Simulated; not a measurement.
## The 2H-WSeTe bilayer (2H stacking) between two gates

Aim: screening and gap of the neutral 2H-WSeTe bilayer (2H stacking) between oppositely charged gates.

Calculated with an electronic-structure code; plane-wave DFT, PBE-D3(BJ), built-in PAW.

## 1. Set-up

The cell holds 6 atoms: 2 Te, 2 W and 2 Se. Cell: a = 3.435 Å, b = 3.435 Å, c = 52.815 Å, α = 90.0°, β = 90.0°, γ = 120.0°. Regions: layer 1: 2H-WSeTe, 3 atoms (1 Te, 1 W and 1 Se); layer 2: 2H-WSeTe, 3 atoms (1 Te, 1 W and 1 Se). Vacuum lies along c.

## 2. Relaxation

The starting cell is a guess, so the in-plane lattice and the atoms are relaxed first, with the slab cut off from its images along the normal.

input.yaml reads:

```yaml
crystal:
  lattice:
    - [3.435, 0.0, 0.0]
    - [-1.7175, 2.974797262, 0.0]
    - [0.0, 0.0, 52.81509351]
  atoms:
    - { symbol: Te, position: [0.3333333333, 0.6666666667, 0.3966669111] }
    - { symbol: W, position: [0.0, 0.0, 0.4356317798] }
    - { symbol: Se, position: [0.3333333333, 0.6666666667, 0.4697056297] }
    - { symbol: Te, position: [0.0, 0.0, 0.5302943703] }
    - { symbol: W, position: [0.3333333333, 0.6666666667, 0.5692592391] }
    - { symbol: Se, position: [0.0, 0.0, 0.6033330889] }
  periodic: [true, true, false]
kpoints:
  mp_grid: { grid: [12, 12, 1] }
hamiltonian:
  xc: pbe
  dispersion: d3bj
scf:
  occupations: { method: fermi_dirac, width: 0.05 }
  convergence: { dr2_threshold: 1.0e-09 }
relax:
  f_tol: 0.004
  max_steps: 90
  cell: {}
output:
  write_potential: true
  write_density: true
  volumetric_format: npy
```

The run is started by

```
$ dft run input.yaml --threads 4 --pin off --max-ram 8192MiB --backend cpu --events-out ev --progress --plain --runs-dir out
```

Numbers of over 12 decimals in the logs are rounded to 6 here.

The program printed:

```text
Warning: relax.cell: scf.convergence.dr2_threshold = 1e-9 eV is looser than the 1.37161311574e-10 eV advised for a relaxation that steers and ends on the stress (1e-10 eV for each atom of the cell: 6, times the square of relax.cell.stress_2d_tol = 0.05 N/m over 20.9 Å (the atoms' height at the walk's start and 5 Å past either face), 2.391e-2 GPa, over a crystal's default 0.05). What an SCF threshold leaves in a stress goes as its square root, and in the free energy as the threshold itself, and one threshold admits the most on a small cell: [figures from the program's tests cut] Set scf.convergence.dr2_threshold to 1.37161311574e-10 eV or tighter. [rest of the remark cut]
Engine: dft, x86_64-unknown-linux-gnu
Pseudopotentials: kind: paw
Pseudopotential: Te, paw, valence charge 16, recommended cutoff 420 eV (normal), Te.paw
Pseudopotential: W, paw, valence charge 14, recommended cutoff 420 eV (normal), W.paw
Pseudopotential: Se, paw, valence charge 16, recommended cutoff 420 eV (normal), Se.paw
Functional definition: PBE
  parameter kappa = 0.804
  parameter beta = 0.066725
  exchange = pbe_x(kappa = kappa, mu = beta*pi^2/3)
  correlation = pbe_c(beta = beta)
Crystal: 6 atoms, lattice volume = 539.687 Å³
Basis set: ecut = 420 eV, 10497 PW (Γ), exchange–correlation on 48×48×720 points (8 copies of the dense FFT grid, shifted against one another)
Bands: 56, of which v1, the nominal top of the filled ones, is band 46 counted from 1 (45 counted from 0)
Symmetry: 6 space group operations
Space group: P3m1 (ITA 156), of the structure as read, at distance tolerance 8.1e-5 Å
k-points: 19 of 144 (time reversal used)
Non-local potential: Te, projectors of the file, l = 0: 2, l = 1: 2, l = 2: 2, l = 3: 2
Non-local potential: W, projectors of the file, l = 0: 3, l = 1: 2, l = 2: 2, l = 3: 1
Non-local potential: Se, projectors of the file, l = 0: 2, l = 1: 2, l = 2: 3, l = 3: 1
PAW form: soft (Blöchl's): semilocal exchange-correlation on the pseudo side does not see the compensation charge
PAW one-centre angular grid: Te, 590 points (default); XC on 64 Gauss nodes
PAW one-centre angular grid: W, 590 points (default); XC on 64 Gauss nodes
PAW one-centre angular grid: Se, 590 points (default); XC on 64 Gauss nodes
Initial density: superposition of atomic densities (neutral atoms: chi_scale 0, normalization atom), corrected by the library's trained network
Initial wavefunctions: pseudopotential atomic-orbital guess
Functional: x = pbe(κ = 0.804, μ = 0.219515), c = pbe(β = 0.066725)
SCF iter   1: F=—  HF=-45671.024003 eV  |F-HF|=—  |Δ(HF+E_count)|=         —  Δρ=2.91e-3  dr2=7.17e-1  ethr=1.77e-3  ⟨swp⟩=15.7  Hψ=6396  notcnv=0  defer=3
preconditioner: auto → Resta (q_TF=auto, 2.032 Å⁻¹)  ε∞=2.6  [insulator: Δε(μ)=0.562 eV  Ē_g=7.523 eV  σ=0.050 eV  W_gap=0.99  n_scr=34 (ndim 8)  ℏωp=9.6 eV  f_vac=0.721  D(μ)=0.01/eV (n_scr^D=0)  ε∞_Penn≈2.6  vacuum switching on, ρ_ref=4.1e-3 e/Å³]
SCF iter   2: F=—  HF=-45671.309869 eV  |F-HF|=—  |Δ(HF+E_count)|=   2.86e-1  Δρ=1.03e-2  dr2=3.16e1  ethr=7.79e-4  ⟨swp⟩=4.2  Hψ=1923  notcnv=0  defer=43  recentre
preconditioner: auto → LDOS  [metal: Δε(μ)=0.047 eV  Ē_g=7.424 eV  σ=0.050 eV  W_gap=0.23  n_scr=34 (ndim 8)  ℏωp=9.6 eV  f_vac=0.721  D(μ)=7.96/eV (n_scr^D=26)  β→1.0]
SCF iter   3: F=—  HF=-45671.013954 eV  |F-HF|=—  |Δ(HF+E_count)|=   2.96e-1  Δρ=2.34e-3  dr2=5.11e-1  ethr=7.79e-4  ⟨swp⟩=4.0  Hψ=1809  notcnv=0  defer=29
SCF iter   4: F=—  HF=-45670.998144 eV  |F-HF|=—  |Δ(HF+E_count)|=   1.58e-2  Δρ=1.81e-3  dr2=3.16e-1  ethr=5.55e-4  ⟨swp⟩=1.9  Hψ=1427  notcnv=0  defer=36
SCF iter   5: F=—  HF=-45670.983917 eV  |F-HF|=—  |Δ(HF+E_count)|=   1.42e-2  Δρ=7.42e-4  dr2=8.31e-2  ethr=3.44e-4  ⟨swp⟩=2.9  Hψ=1452  notcnv=0  defer=40
SCF iter   6: F=—  HF=-45670.980035 eV  |F-HF|=—  |Δ(HF+E_count)|=   3.88e-3  Δρ=4.94e-4  dr2=2.40e-2  ethr=9.04e-5  ⟨swp⟩=2.5  Hψ=1355  notcnv=0  defer=42
SCF iter   7: F=—  HF=-45670.979253 eV  |F-HF|=—  |Δ(HF+E_count)|=   7.82e-4  Δρ=2.71e-4  dr2=1.74e-2  ethr=2.61e-5  ⟨swp⟩=2.6  Hψ=1511  notcnv=0  defer=33
SCF iter   8: F=—  HF=-45670.977656 eV  |F-HF|=—  |Δ(HF+E_count)|=   1.60e-3  Δρ=2.78e-4  dr2=1.67e-3  ethr=1.89e-5  ⟨swp⟩=2.6  Hψ=1442  notcnv=0  defer=33
SCF iter   9: F=—  HF=-45670.977536 eV  |F-HF|=—  |Δ(HF+E_count)|=   1.20e-4  Δρ=1.11e-4  dr2=1.16e-3  ethr=1.81e-6  ⟨swp⟩=2.9  Hψ=1380  notcnv=0  defer=33
SCF iter  10: F=—  HF=-45670.977430 eV  |F-HF|=—  |Δ(HF+E_count)|=   1.06e-4  Δρ=6.91e-5  dr2=1.20e-4  ethr=1.26e-6  ⟨swp⟩=2.5  Hψ=1248  notcnv=0  defer=33
SCF iter  11: F=—  HF=-45670.977436 eV  |F-HF|=—  |Δ(HF+E_count)|=   6.32e-6  Δρ=2.82e-5  dr2=6.19e-6  ethr=1.31e-7  ⟨swp⟩=3.1  Hψ=1650  notcnv=0  defer=33
SCF iter  12: F=—  HF=-45670.977264 eV  |F-HF|=—  |Δ(HF+E_count)|=   1.73e-4  Δρ=1.55e-5  dr2=7.83e-7  ethr=6.73e-9  ⟨swp⟩=3.0  Hψ=1674  notcnv=0  defer=33
SCF iter  13: F=—  HF=-45670.977265 eV  |F-HF|=—  |Δ(HF+E_count)|=   9.71e-7  Δρ=5.16e-6  dr2=1.86e-7  ethr=8.51e-10  ⟨swp⟩=3.0  Hψ=2114  notcnv=0  defer=33
SCF iter  14: F=—  HF=-45670.977265 eV  |F-HF|=—  |Δ(HF+E_count)|=   4.56e-8  Δρ=2.96e-6  dr2=8.01e-8  ethr=2.02e-10  ⟨swp⟩=3.1  Hψ=2108  notcnv=0  defer=33
SCF iter  15: F=—  HF=-45670.977265 eV  |F-HF|=—  |Δ(HF+E_count)|=   7.65e-9  Δρ=1.29e-6  dr2=3.85e-8  ethr=8.71e-11  ⟨swp⟩=3.1  Hψ=2078  notcnv=0  defer=33
SCF iter  16: F=—  HF=-45670.977265 eV  |F-HF|=—  |Δ(HF+E_count)|=   6.53e-9  Δρ=4.69e-7  dr2=1.98e-9  ethr=4.19e-11  ⟨swp⟩=2.7  Hψ=1397  notcnv=0  defer=33
SCF iter  17: F=—  HF=-45670.977265 eV  |F-HF|=—  |Δ(HF+E_count)|=   4.90e-9  Δρ=2.62e-7  dr2=1.10e-9  ethr=1.09e-12  ⟨swp⟩=12.7  Hψ=7610  notcnv=0
SCF iter  18: F=-45670.977265 eV  HF=-45670.977265 eV  |F-HF|=1.41e-9  |Δ(HF+E_count)|=  7.49e-10  Δρ=9.38e-8  dr2=1.94e-10  ethr=1.09e-12  ⟨swp⟩=10.2  Hψ=6357  notcnv=0
SCF 1 converged in 18 iterations: F = -45670.977265 eV  dr2 = 1.94e-10
  greatest PAW one-centre occupation: 1.000 electrons in one spin orbital (limit 2), on the Se atom at site 2 (counted from 0), in its partial waves of l = 2
relax step   1: F+E_penalty+E_count = -45670.97726472 eV  Δ(F+E_penalty+E_count) = +0.000e0 eV  max|allowed force component| = 2.360e0 eV/Å  Δτ_max = 0.0000 Å  P = -12.252 N/m  Ω = 539.687 Å³  fix = [c, alpha, beta]  reactions: c -0.000 N/m  (18 SCF iters, accepted)
Crystal: 6 atoms, lattice volume = 530.152 Å³
Basis set: ecut = 420 eV, 10401 PW (Γ), exchange–correlation on 48×48×720 points (8 copies of the dense FFT grid, shifted against one another)
Initial density: handed on by an earlier stage of this run
Initial wavefunctions: those handed on with the density
[...]
SCF iter  10: F=—  HF=-45671.938270 eV  |F-HF|=—  |Δ(HF+E_count)|=   1.99e-7  Δρ=5.09e-6  dr2=5.30e-7  ethr=8.87e-10  ⟨swp⟩=3.1  Hψ=1655  notcnv=0  defer=33
SCF iter  11: F=—  HF=-45671.938270 eV  |F-HF|=—  |Δ(HF+E_count)|=   3.16e-8  Δρ=2.10e-6  dr2=2.01e-8  ethr=5.76e-10  ⟨swp⟩=2.8  Hψ=1341  notcnv=0  defer=33
SCF iter  12: F=—  HF=-45671.938270 eV  |F-HF|=—  |Δ(HF+E_count)|=   3.03e-8  Δρ=1.10e-6  dr2=5.89e-8  ethr=2.18e-11  ⟨swp⟩=3.4  Hψ=2322  notcnv=0  defer=34
SCF iter  13: F=-45671.938270 eV  HF=-45671.938270 eV  |F-HF|=1.57e-9  |Δ(HF+E_count)|=   1.62e-9  Δρ=2.42e-7  dr2=7.53e-10  ethr=1.09e-12  ⟨swp⟩=12.8  Hψ=9207  notcnv=0
SCF 3 converged in 13 iterations: F = -45671.938270 eV  dr2 = 7.53e-10
relax step   3: F+E_penalty+E_count = -45671.93826997 eV  Δ(F+E_penalty+E_count) = -4.863e-2 eV  max|allowed force component| = 8.719e-2 eV/Å  Δτ_max = 0.1937 Å  P = +0.308 N/m  Ω = 523.167 Å³  energy of the carried Pulay correction = +7.608e-4 eV  fix = [c, alpha, beta]  reactions: c +0.000 N/m  (13 SCF iters, accepted)
[...]
relax step   4: F+E_penalty+E_count = -45671.93819056 eV  Δ(F+E_penalty+E_count) = +7.941e-5 eV  max|allowed force component| = 4.509e-2 eV/Å  Δτ_max = 0.1053 Å  P = +0.200 N/m  Ω = 526.020 Å³  energy of the carried Pulay correction = +6.278e-4 eV  fix = [c, alpha, beta]  reactions: c +0.000 N/m  (13 SCF iters, accepted)
[...]
relax step   5: F+E_penalty+E_count = -45671.94194266 eV  Δ(F+E_penalty+E_count) = -3.752e-3 eV  max|allowed force component| = 5.430e-3 eV/Å  Δτ_max = 0.0484 Å  P = +0.047 N/m  Ω = 526.025 Å³  energy of the carried Pulay correction = +6.275e-4 eV  fix = [c, alpha, beta]  reactions: c +0.000 N/m  (12 SCF iters, accepted)
[...]
relax step   6: F+E_penalty+E_count = -45671.94195861 eV  Δ(F+E_penalty+E_count) = -1.595e-5 eV  max|allowed force component| = 5.870e-3 eV/Å  Δτ_max = 0.0050 Å  P = -0.046 N/m  Ω = 526.229 Å³  energy of the carried Pulay correction = +6.181e-4 eV  fix = [c, alpha, beta]  reactions: c -0.000 N/m  (10 SCF iters, accepted)
[...]
relax step   7: F+E_penalty+E_count = -45671.94196815 eV  Δ(F+E_penalty+E_count) = -9.537e-6 eV  max|allowed force component| = 6.149e-5 eV/Å  Δτ_max = 0.0003 Å  P = -0.001 N/m  Ω = 526.117 Å³  energy of the carried Pulay correction = +6.232e-4 eV  fix = [c, alpha, beta]  reactions: c -0.000 N/m  (7 SCF iters, accepted)
Initial wavefunctions: pseudopotential atomic-orbital guess (no wavefunctions were taken with the density)
iter 1 solved again at ethr=9.56e-8 eV; its pass at ethr=3.10e-3 eV (dr2=8.79e-5 eV) is discarded
SCF iter   1: F=—  HF=-45671.941342 eV  |F-HF|=—  |Δ(HF+E_count)|=         —  Δρ=2.02e-5  dr2=2.99e-7  ethr=9.56e-8  ⟨swp⟩=7.0  Hψ=11720  notcnv=0
SCF iter   2: F=—  HF=-45671.941265 eV  |F-HF|=—  |Δ(HF+E_count)|=   7.69e-5  Δρ=1.03e-5  dr2=8.23e-8  ethr=3.25e-10  ⟨swp⟩=4.3  Hψ=2944  notcnv=0
SCF iter   3: F=—  HF=-45671.941265 eV  |F-HF|=—  |Δ(HF+E_count)|=   8.35e-8  Δρ=2.26e-6  dr2=4.03e-8  ethr=8.94e-11  ⟨swp⟩=3.0  Hψ=2174  notcnv=0
SCF iter   4: F=—  HF=-45671.941265 eV  |F-HF|=—  |Δ(HF+E_count)|=   1.75e-9  Δρ=1.12e-6  dr2=1.86e-8  ethr=4.38e-11  ⟨swp⟩=3.1  Hψ=1787  notcnv=0
SCF iter   5: F=—  HF=-45671.941265 eV  |F-HF|=—  |Δ(HF+E_count)|=  6.84e-10  Δρ=4.68e-7  dr2=2.59e-9  ethr=2.02e-11  ⟨swp⟩=2.8  Hψ=1411  notcnv=0
SCF iter   6: F=-45671.941265 eV  HF=-45671.941265 eV  |F-HF|=6.55e-11  |Δ(HF+E_count)|=  1.09e-10  Δρ=1.92e-7  dr2=1.33e-10  ethr=1.09e-12  ⟨swp⟩=18.4  Hψ=8643  notcnv=0
SCF 8 converged in 6 iterations: F = -45671.941265 eV  dr2 = 1.33e-10
relax step   8: F+E_penalty+E_count = -45671.94126471 eV  Δ(F+E_penalty+E_count) = +7.034e-4 eV  max|allowed force component| = 9.703e-5 eV/Å  Δτ_max = 0.0000 Å  P = +0.004 N/m  Ω = 526.117 Å³  fix = [c, alpha, beta]  reactions: c +0.000 N/m  stress off target by 3.52e-3 N/m on what of the cell is left free  SCF on the basis re-selected at this cell (its energy is not comparable with the rows above)  (6 SCF iters)
basis re-selected at this cell: Δ(F+E_penalty+E_count) = +7.034e-4 eV, ΔP = +0.005 N/m vs the last step (what re-selecting the basis moved, of the pressure what is left beyond the Pulay correction that the steps carried, after the strain that the cell walked since its last selection, with what the two solves' SCF thresholds leave and, on support functions, any second-order correction that the steps lacked; it is no m [...]
WARN: The output density's exchange-correlation potential varies sharply where the density is thin. Do not read a vacuum level from v_tot or v_xc, or from such a field of the output density. On a cell that repeats whose density bears no net charge and no dipole along the vacuum's axis use v_es (v_loc + v_h of the components); under efield.dipole_correction with no amplitude use v_es + v_field, which holds any externa [...]
SCF converged after 6 iterations
Free energy (F): -45671.941265 eV
Harris-Foulkes:  -45671.941265 eV  (|F-HF|=6.55e-11)
Internal energy: -45671.941251 eV  (E = F + TS)
E sigma→0 (E₀):  -45671.941258 eV
Entropy (-TS):   -0.000014 eV (-0.002 meV/atom)
Fermi energy:    -4.224733 eV
--- Per-component energies (eV) ---
  E_band       = -3061.866737
  E_kinetic    = 1503.104253
  E_local      = -699675.270755  (includes V_loc(G=0)·N_el)
  E_nonlocal   = -1807.845165
  E_hartree    = 349189.039454
  E_xc         = -992.550087
  E_vxc        = -884.666009  (∫ρ·V_xc dr)
  E_paw        = -30274.299412  (= ΣΔE_a)
  E_vpaw       = -575.268333  (= ΣTr[D̂ρ^β])
  E_aug_tail   = -0.001672  (compensation charges beyond the density's cutoff)
  E_ewald      = 336388.496020
  E_disp       = -2.613887  (pairwise vdW)
  E_smearing   = -0.000014  (= −TS)
  E_closure    = -0.000000  (closes the sum)
  Σ components = -45671.941265   (vs F -45671.941265, Δ=0.00e0)
--- Forces (eV/Å), atoms counted from 1 ---
  atom   1  Te     0.00000000     0.00000000    -0.00004126
  atom   2  W      0.00000000    -0.00000000     0.00001041
  atom   3  Se     0.00000000     0.00000000     0.00009698
  atom   4  Te    -0.00000000    -0.00000000    -0.00006008
  atom   5  W     -0.00000000     0.00000000    -0.00005050
  atom   6  Se     0.00000000    -0.00000000     0.00004416
  max |Σ_I F_I| component: 2.89e-7 eV/Å
--- 2D stress c σ (N/m, compression-positive) ---
        0.003519       0.000000       0.000000
        0.000000       0.003519      -0.000000
        0.000000      -0.000000       0.000000
  P = ½ c Tr σ = 0.0035 N/m
--- Band table (eV; the first three rows and the last of 19) ---
  k-point 0: bands = [... 42 lower, -5.3844, -5.3844, -5.1913, -4.6764, -2.3154, -2.3154, -1.6803, -1.6803, ... 6 higher]
  k-point 1: bands = [... 42 lower, -5.6185, -5.5112, -5.1016, -4.7756, -2.4963, -2.2807, -2.0328, -1.9530, ... 6 higher]
  k-point 2: bands = [... 42 lower, -5.9516, -5.7162, -5.3805, -5.0353, -2.9920, -2.5969, -2.4489, -2.2941, ... 6 higher]
  k-point 18: bands = [... 42 lower, -7.2469, -6.6893, -5.2135, -4.6379, -3.6961, -3.1136, -2.9678, -2.1341, ... 6 higher]
  the weakly bound empty levels are not read free of the cell's end (no_gap_told)
--- Relaxed structure (7 steps of the walk, 7 accepted, 1 SCFs on fresh bases) ---
  F+E_penalty+E_count = -45671.94126471 eV   max|allowed force component| = 9.703e-5 eV/Å   (the final SCF, on the basis selected at the relaxed cell)
  cell:  # Å, volume = 526.1172 Å³
    - [3.391540, 0, 0]
    - [-1.695770, 2.937160, 0]
    - [0, 0, 52.81509351]
  atoms:
    - { symbol: Te, position: [0.333333, 0.666667, 0.403929] }
    - { symbol: W, position: [7.71542688703965e-18, -2.7755575615628914e-17, 0.439546] }
    - { symbol: Se, position: [0.333333, 0.666667, 0.470455] }
    - { symbol: Te, position: [-1.3995258777093378e-18, -2.77555756156289e-17, 0.529584] }
    - { symbol: W, position: [0.333333, 0.666667, 0.565233] }
    - { symbol: Se, position: [-1.4172243349022822e-17, -2.7755575615628907e-17, 0.596143] }
```

It took 2 min on 4 threads of Intel Xeon Platinum 8375C at 2.90GHz (Ice Lake), shared host; peak memory 1.3 GiB.

Relaxation path:

| step | energy less that of the first step (eV) | largest force component (eV/Å) | volume (Å³) |
| --- | --- | --- | --- |
| 1 | 0.0000 | 2.3602 | 539.69 |
| 2 | -0.9124 | 0.3911 | 530.15 |
| 3 | -0.9610 | 0.0872 | 523.17 |
| 4 | -0.9609 | 0.0451 | 526.02 |
| 5 | -0.9647 | 0.0054 | 526.03 |
| 6 | -0.9647 | 0.0059 | 526.23 |
| 7 | -0.9647 | 0.0001 | 526.12 |
| 8* | -0.9640 | 0.0001 | 526.12 |

Relaxation steps marked * repeat the geometry before them on a plane-wave basis chosen anew for their cell, so energy and pressure can jump there.

Forces are held to the 6 operations that the run works with; a distortion that breaks them can't arise in this run.

| cell as run | before | after | change |
| --- | --- | --- | --- |
| a (Å) | 3.435 | 3.392 | -1.3 % |
| b (Å) | 3.435 | 3.392 | -1.3 % |

The atoms that moved most (Å, along periodic axes as changes of fractional coordinates times the final cell, across vacuum about the mean position):

```
atom     dx     dy      dz  length
 Te1  0.000  0.000   0.384   0.384
 Se6  0.000  0.000  -0.380   0.380
  W5  0.000  0.000  -0.213   0.213
  W2  0.000  0.000   0.207   0.207
 Se3  0.000  0.000   0.040   0.040
 Te4  0.000  0.000  -0.037   0.037
```

Final coordinates:

```xyz
6
Lattice="3.3915 0.0000 0.0000 -1.6958 2.9372 0.0000 0.0000 0.0000 52.8151" Properties=species:S:1:pos:R:3
Te    0.0000    1.9581   21.3336
W     0.0000    0.0000   23.2147
Se    0.0000    1.9581   24.8471
Te    0.0000    0.0000   27.9700
W     0.0000    1.9581   29.8528
Se    0.0000    0.0000   31.4854
```

The lattice constant a goes from 3.435 to 3.392 Å.

(Part 1 of 3 ends here.)

[Logs are printed without paths, hosts, clocks, repeated set-up lines and the standing remarks that a program may print on its own settings, such as how far it seeks lower states.]

[Hosts, paths, dates, database ids (printed as entryN), source tags and the programs' standing remarks are cut or masked in the printed files.]

[Maps of the electrostatic potential energy from the program leave out the sawtooth potential of an applied field or a dipole correction, so their vacuum need not be flat; planar profiles and work functions include it.]
